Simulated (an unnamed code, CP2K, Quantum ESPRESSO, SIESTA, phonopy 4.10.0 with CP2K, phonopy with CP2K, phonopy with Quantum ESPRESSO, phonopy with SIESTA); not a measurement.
# Y2NF2 (P-3m1): frozen phonons in the unit cell, part 3 of 3

Is this structure of Y2NF2 (P-3m1) stable at the zone centre, and do the programs agree?

Quantum ESPRESSO 7.5; DFT LDA, scalar-relativistic, plane waves, PseudoDojo norm-conserving pseudopotentials (first level; the others are named where they enter).

So far, highest optical zone-centre mode (no LO-TO term) (cm⁻¹): step 5 (force constants by phonopy, Quantum ESPRESSO LDA (own cell)) 485; step 8 (force constants by phonopy, SIESTA LDA DZP) 505.

### 12. From forces to phonons, CP2K LDA DZVP-MOLOPT-SR-GTH

Level of this step: DFT LDA, Gaussian and plane waves, DZVP-MOLOPT-SR-GTH basis, GTH pseudopotentials (phonopy 4.10.0 with CP2K).

Input file phonons.py:

```python
import numpy as np
import phonopy

ph = phonopy.load('phonopy_disp.yaml', produce_fc=False, is_nac=False)
f = np.load('forces.npy')
ph.forces = f - f.mean(axis=1, keepdims=True)
ph.produce_force_constants()
ph.symmetrize_force_constants()
ph.run_qpoints([[0, 0, 0]])
print('THz', np.round(ph.qpoints.frequencies[0], 3))
ph.set_irreps([0, 0, 0], degeneracy_tolerance=0.05)
ph.show_irreps()
```

Launch:

```
$ python phonons.py
```

What it wrote:

```text
THz [-0.    -0.     0.     3.936  3.936  6.417  7.911  7.911  8.13   8.13
 11.209 12.241 14.067 14.067 14.53 ]

-------------------------------
  Irreducible representations
-------------------------------
q-point: [0. 0. 0.]
Point group: -3m
Point group at q-point: -3m

Original rotation matrices:

     1         2         3         4         5         6
 --------  --------  --------  --------  --------  --------
  1  0  0  -1  0  0   0 -1  0   0  1  0  -1  1  0   1 -1  0
  0  1  0   0 -1  0   1 -1  0  -1  1  0  -1  0  0   1  0  0
  0  0  1   0  0 -1   0  0  1   0  0 -1   0  0  1   0  0 -1

     7         8         9        10        11        12
 --------  --------  --------  --------  --------  --------
[...]
Transformation matrix:

 1.000  0.000  0.000
 0.000  1.000  0.000
 0.000  0.000  1.000

Rotation matrices after transformation matrix:

     E         i        C3        S6        C3        S6
 --------  --------  --------  --------  --------  --------
[...]
C2'       sgd       C2'       sgd       C2'       sgd
 --------  --------  --------  --------  --------  --------
[...]
1  0  0  -1  0  0   0 -1  0   0  1  0  -1  1  0   1 -1  0
  0  0 -1   0  0  1   0  0 -1   0  0  1   0  0 -1   0  0  1

Character table:

  1 (  -0.000): Not found. Try adjusting tolerance value in IRREPS.
    ( 3,   0.0) ( 3, 180.0) ( 0,   0.0) ( 0,   0.0) ( 0,   0.0) ( 0,   0.0)
    ( 1, 180.0) ( 1,   0.0) ( 1, 180.0) ( 1,   0.0) ( 1, 180.0) ( 1,   0.0)

  4 (   3.936): Eg
    ( 2,   0.0) ( 2,   0.0) ( 1, 180.0) ( 1, 180.0) ( 1, 180.0) ( 1, 180.0)
[...]
6 (   6.417): A1g
[...]
7 (   7.911): Eg
[...]
9 (   8.130): Eu
[...]
11 (  11.209): A2u
[...]
12 (  12.241): A1g
[...]
13 (  14.067): Eu
[...]
15 (  14.530): A2u
    ( 1,   0.0) ( 1, 180.0) ( 1,   0.0) ( 1, 180.0) ( 1,   0.0) ( 1, 180.0)
    ( 1, 180.0) ( 1,   0.0) ( 1, 180.0) ( 1,   0.0) ( 1, 180.0) ( 1,   0.0)
```

Numbers from this step:

* highest optical zone-centre mode (no LO-TO term): 484.7 cm⁻¹
* lowest optical zone-centre mode: 131.3 cm⁻¹

No LO-TO term; unit eigenvectors of the mass-weighted matrix. Modes at Γ, with each element's share of the kinetic energy:

```
mode  frequency (cm⁻¹)  N %  Y %  F %
   1               0.0    6   77   17
   2               0.0    6   77   17
   3               0.0    6   77   17
   4             131.3    0   80   20
   5             131.3    0   80   20
   6             214.0    0   68   32
   7             263.9    0   20   80
   8             263.9    0   20   80
   9             271.2    0   16   83
  10             271.2    0   16   83
  11             373.9   11   10   79
  12             408.3    0   32   68
  13             469.2   93    6    0
  14             469.2   93    6    0
  15             484.7   83   13    5
```

The highest optical mode goes from 484.8 cm⁻¹ in the first level to 484.7 cm⁻¹ in the same cell.

### 13. Side by side: Quantum ESPRESSO LDA PseudoDojo 72 (own cell) and CP2K LDA DZVP-MOLOPT-SR-GTH 1200

Modes are paired by rank here, not by symmetry.

Numbers from this step:

```yaml
root_mean_square_difference: 3.48 cm⁻¹
largest_difference: 4.93 cm⁻¹
```

Mode numbers are those of the first run; the acoustic modes at Γ are left out. Frequencies side by side, by row:

```
q (reciprocal lattice)  mode  Quantum ESPRESSO LDA PseudoDojo 72 (own cell) (cm⁻¹)  CP2K LDA DZVP-MOLOPT-SR-GTH 1200 (cm⁻¹)
                 0 0 0     4                                                 134.1                                    131.3
                 0 0 0     5                                                 134.1                                    131.3
                 0 0 0     6                                                 211.8                                      214
                 0 0 0     7                                                 267.7                                    263.9
                 0 0 0     8                                                 267.7                                    263.9
                 0 0 0     9                                                 273.4                                    271.2
                 0 0 0    10                                                 273.4                                    271.2
                 0 0 0    11                                                 370.2                                    373.9
                 0 0 0    12                                                 403.4                                    408.3
                 0 0 0    13                                                 474.1                                    469.2
                 0 0 0    14                                                 474.1                                    469.2
                 0 0 0    15                                                 484.8                                    484.7
```

The largest difference on the solved modes is 4.9 cm⁻¹, 1.0 % of the first level's highest frequency, between 474 and 469 cm⁻¹ as paired by rank.

### 14. All levels side by side

Results are set side by side.

Optical modes at the zone centre, no LO-TO term. Levels:

```
                                        level  volume (Å³/atom)  highest (cm⁻¹)  median (cm⁻¹)  lowest optical (cm⁻¹)  imaginary modes
Quantum ESPRESSO LDA PseudoDojo 72 (own cell)             39.81           484.8          273.4                  134.1                0
                               SIESTA LDA DZP             39.81           504.7          289.7                  136.1                0
             CP2K LDA DZVP-MOLOPT-SR-GTH 1200             39.81           484.7          271.2                  131.3                0
```

The highest mode spans 484.7 to 504.7 cm⁻¹ over the rows.

### 15. Results

| Quantity | Value |
| --- | --- |
| space group after relaxation | P-3m1 |
| highest and lowest optical mode, Quantum ESPRESSO LDA PseudoDojo 72 (own cell) | 485 and 134 cm⁻¹ |
| highest and lowest optical mode, SIESTA LDA DZP | 505 and 136 cm⁻¹ |
| highest and lowest optical mode, CP2K LDA DZVP-MOLOPT-SR-GTH 1200 | 485 and 131 cm⁻¹ |
| highest optical zone-centre mode (no LO-TO term) (first level) | 484.8 cm⁻¹ |

With Quantum ESPRESSO LDA the optical modes of Y2NF2 at the zone centre run from 134 to 485 cm⁻¹, so it is stable at Γ. In the first level's cell, CP2K LDA DZVP-MOLOPT-SR-GTH 1200 misses Quantum ESPRESSO LDA PseudoDojo 72 by 0.72 %, and SIESTA LDA DZP, the farthest, misses it by 2.9 % of its highest frequency (root mean square). SIESTA LDA DZP and CP2K LDA DZVP-MOLOPT-SR-GTH 1200 stand 3.4 % apart by the same measure. Where modes are paired by rank, a crossing of modes can hide larger changes than these shares show. No row of the table has an imaginary mode at the zone centre; other wavevectors were not solved. These are harmonic frequencies at zero temperature: anharmonic shifts and linewidths and thermal expansion are left out. The sheet is repeated along c with vacuum between and no cut of the Coulomb interaction. In a metal the frequencies hang on the k mesh and the smearing, most of all near Kohn anomalies. The runs are without spin polarisation, although the cell has an odd electron count or an open d or f shell, so a magnetic state was not tested. The unnamed code's run uses PAW files made for PBE under another functional. The sheet was typed on a prototype. The electrons are smeared by 0.0999611 and 0.1 eV in the forces, which acts like an electron temperature; in a metal or semimetal, modes can move by several per cent with it and with the k mesh.

Measured cost (LDA, Y2NF2, 5 atoms), on 4 threads of Arm Neoverse V1, shared host:

| program | run | k-mesh | cutoff | basis | supercell | wall time |
| --- | --- | --- | --- | --- | --- | --- |
| unnamed code | SCF | 6×6×1 | 420 eV | – | – | 1.2 s |

[Host names and launcher messages were left out of these logs when they were recorded.]

[Logs are printed without paths, hosts, clocks, repeated set-up lines and the standing remarks that a program may print on its own settings, such as how far it seeks lower states.]

[Hosts, paths, dates, database ids (printed as entryN), source tags and the programs' standing remarks are cut or masked in the printed files.]
